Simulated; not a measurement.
# ZrSe2 monolayer (2H): modes against biaxial strain in the plane of the sheet, part 3 of 3

Aim: how do the optical modes of ZrSe2 monolayer (2H) shift and split under this strain?

DFT LDA, scalar-relativistic, plane waves, PAW; PAW set soft_1.

So far, highest optical mode at the zone centre (no LO-TO term) (cm⁻¹): step 4 (zone-centre response at rest) 260; step 6 (strain 5 %) 225.

### 7. Relaxation of a member: biaxial strain of -3 % in the plane of the sheet (continued)

Relaxation path:

```csv
step,energy less that of the first step (eV),largest force component (eV/Å)
1,0.0000,0.1580
2,0.0072,0.3498
3,-0.0017,0.0029
4,-0.0017,0.0026
5,-0.0017,0.0000
```

Relaxation step 2 was tried and not accepted.

The run keeps the 12 symmetry operations that it works with, so distortions that break them were not tested.

The atoms that moved most (Å):

```csv
atom,dx,dy,dz,length
Se2,0.000,0.000,0.011,0.011
Se3,0.000,0.000,-0.011,0.011
```

Final coordinates:

```xyz
3
Lattice="3.5047 0.0000 0.0000 -1.7523 3.0351 0.0000 0.0000 0.0000 30.4600" Properties=species:S:1:pos:R:3
Zr    0.0000    2.0234   10.0000
Se    1.7523    1.0117   11.7047
Se    1.7523    1.0117    8.2953
```

This step gave:

| Quantity | Value |
| --- | --- |
| gap on the k-mesh | 0.5847 eV |
| area per atom | 3.546 Å² |

The largest force component left is 0.031 meV/Å.

### 8. Modes of this member: biaxial strain of -3 % in the plane of the sheet

The zone-centre modes follow for biaxial strain of -3 % in the plane of the sheet.

input.yaml

```yaml
crystal:
  lattice:
    - [3.5046869053, 0.0, 0.0]
    - [-1.7523434527, 3.0351478923, 0.0]
    - [0.0, 0.0, 30.46]
  atoms:
    - { symbol: Zr, position: [0.3333333333, 0.6666666667, 0.3282994091] }
    - { symbol: Se, position: [0.6666666667, 0.3333333333, 0.3842661156] }
    - { symbol: Se, position: [0.6666666667, 0.3333333333, 0.2723327026] }
  periodic: [true, true, false]
kpoints:
  mp_grid: { grid: [9, 9, 1] }
hamiltonian:
  xc: lda
  pseudopotentials: { kind: paw, paw: { folder: soft_1 }, xc_functional: pbe }
scf:
  occupations: { method: fixed }
output:
  eigenvalues: true
phonons:
  method: dfpt
```

Started as:

```console
> dft run input.yaml --threads 4 --pin off --max-ram 16384MiB --backend cpu --events-out ev --progress --plain --runs-dir out
```

Numbers of over 12 decimals in the logs are rounded to 6 here.

Log:

```text
[...]
Crystal: 3 atoms, lattice volume = 324.010 Å³
Basis set: ecut = 420 eV, 6299 PW (Γ), exchange–correlation on 48×48×432 points (8 copies of the dense FFT grid, shifted against one another)
Bands: 27, of which v1, the nominal top of the filled ones, is band 22 counted from 1 (21 counted from 0)
Symmetry: 12 space group operations
[...]
k-point 2: bands = [... 18 lower, -8.2504, -7.1403, -6.9058, -6.7141, -5.2977, -2.8845, -2.6279, -2.3675, ... 1 higher]
  k-point 24: bands = [... 18 lower, -8.9459, -8.2094, -7.6550, -6.7735, -5.4409, -2.8010, -1.9400, -1.9382, ... 1 higher]
[...]
ASR residual: 1.170e-4 → 0.000e0 eV/Å²; symmetrization residual: 2.669e-5 eV/Å²
[...]
ASR residual per site (eV/Å²): 3.03e-5 1.17e-4 9.59e-5
  Γ frequencies (cm⁻¹): 0.00 0.00 0.00 78.16 78.16 183.37 183.37 221.23 276.07
[...]
[key lines of the parts left out:]
SCF converged after 11 iterations
Free energy (F): -14847.389360 eV
Fermi energy:    -6.341132 eV
```

Wall time 50 s (4 threads of Arm Neoverse V1, shared host); peak memory 1.2 GiB; 3.1 min of CPU time.

This step gave:

| Item | Value |
| --- | --- |
| sum-rule residual before enforcement | 1.17e-4 eV/Å² |
| highest optical mode at the zone centre (no LO-TO term) | 276.1 cm⁻¹ |
| lowest optical zone-centre mode | 78.16 cm⁻¹ |

Without the LO-TO term. Patterns of degenerate modes are one choice out of their space. Modes at Γ, with each element's share of the kinetic energy:

```csv
mode,frequency (cm⁻¹),symmetry,Zr %,Se %
1,0.0,acoustic,37,63
2,0.0,acoustic,37,63
3,0.0,acoustic,37,63
4,78.2,E'',0,100
5,78.2,E'',0,100
6,183.4,E',63,37
7,183.4,E',63,37
8,221.2,A1',0,100
9,276.1,A2'',63,37
```

Displacements in mode 5 (78.2 cm⁻¹), the largest set to 1:
```
Zr1  0.00  0.00  0.00
Se2 -0.58  1.00  0.00
Se3  0.58 -1.00  0.00
```

Displacements in mode 7 (183.4 cm⁻¹), the largest set to 1:
```
Zr1  0.00  1.00  0.00
Se2  0.00 -0.58  0.00
Se3  0.00 -0.58  0.00
```

The lowest optical mode is real, 78.2 cm⁻¹, and the highest lies at 276.1 cm⁻¹.

Between step 4 and this run (strain -3 %) the value for the highest optical mode at the zone centre (no LO-TO term) moves from 260 cm⁻¹ to 276 cm⁻¹ (+6 %).

### 9. All members side by side

The members are set side by side, also those not shown above.

Energies are extrapolated to zero smearing, and E0 is that at rest; imaginary frequencies occur in the series; the cell is clamped and the atoms are relaxed. State of the crystal along the series:

```csv
strain (%),E - E0 (meV/atom),gap on mesh (eV)
-3,24.01,0.5847
-2,10.48,0.6545
-1,2.577,0.6804
0,0,0.6966
1,2.484,0.7038
2,9.761,0.6977
3,21.59,0.6841
4,37.73,0.6652
5,57.96,0.6418
```

Optical modes are counted from below at rest and tracked from member to member by their patterns, and modes that stay within 0.3 cm⁻¹ of each other stand once; labels, where given, are those at rest; imaginary frequencies occur in the series; the cell is clamped and the atoms are relaxed. Optical modes along the series:

```csv
strain (%),optical mode 1 E'' (cm⁻¹),optical mode 2 E' (cm⁻¹),optical mode 3 A1' (cm⁻¹),optical mode 4 A2'' (cm⁻¹)
-3,78.16,183.4,221.2,276.1
-2,74.46,188,219.9,271
-1,69.83,190.7,218.6,265.5
0,64.17,192,217.3,259.5
1,57.24,192.2,216,253.2
2,48.58,191.6,214.7,246.5
3,37.09,190.3,213.5,239.5
4,18.08,188.4,212.4,232.2
5,-27.93,185.9,211.3,224.7
```

Value and slope at zero strain of a cubic (a lower polynomial where under five rows exist) through the rows within 2 % of rest. Slopes at rest:

```csv
mode,frequency (cm⁻¹),shift per percent of strain (cm⁻¹)
optical mode 2 E',192,0.73
optical mode 3 A1',217.3,-1.31
optical mode 4 A2'',259.5,-6.16
```

### 10. Results

```
members                                                          : 9
highest optical mode at the zone centre (no LO-TO term), at rest : 259.5 cm⁻¹
optical mode 2 E', shift per percent                             : 0.73 cm⁻¹
optical mode 3 A1', shift per percent                            : -1.31 cm⁻¹
optical mode 4 A2'', shift per percent                           : -6.16 cm⁻¹
```

What this shows: Within 2 % of rest optical mode 2 E' bends away from a straight line, so a single slope holds only near rest. The fastest shift in the table of slopes is -6.2 cm⁻¹ for each percent (optical mode 4 A2''). A mode is imaginary at strain (%) 5, where this structure is not a minimum. These are harmonic frequencies at zero temperature: anharmonic shifts, linewidths and thermal expansion are left out. The starting cell was built on a prototype and not taken from a measurement. The PAW files were made for PBE; the program adapts parts of them to the functional of the run, but their partial waves stay those of PBE, an approximation that was not tested in this session. Only the zone centre was solved, so an instability at another wavevector cannot show here. In a sheet the LO-TO splitting vanishes at the zone centre, so no such term is missing here.

[Logs are printed without paths, hosts, clocks, repeated set-up lines and the standing remarks that a program may print on its own settings, such as how far it seeks lower states.]

[Hosts, paths, dates, database ids (printed as entryN), source tags and the programs' standing remarks are cut or masked in the printed files.]
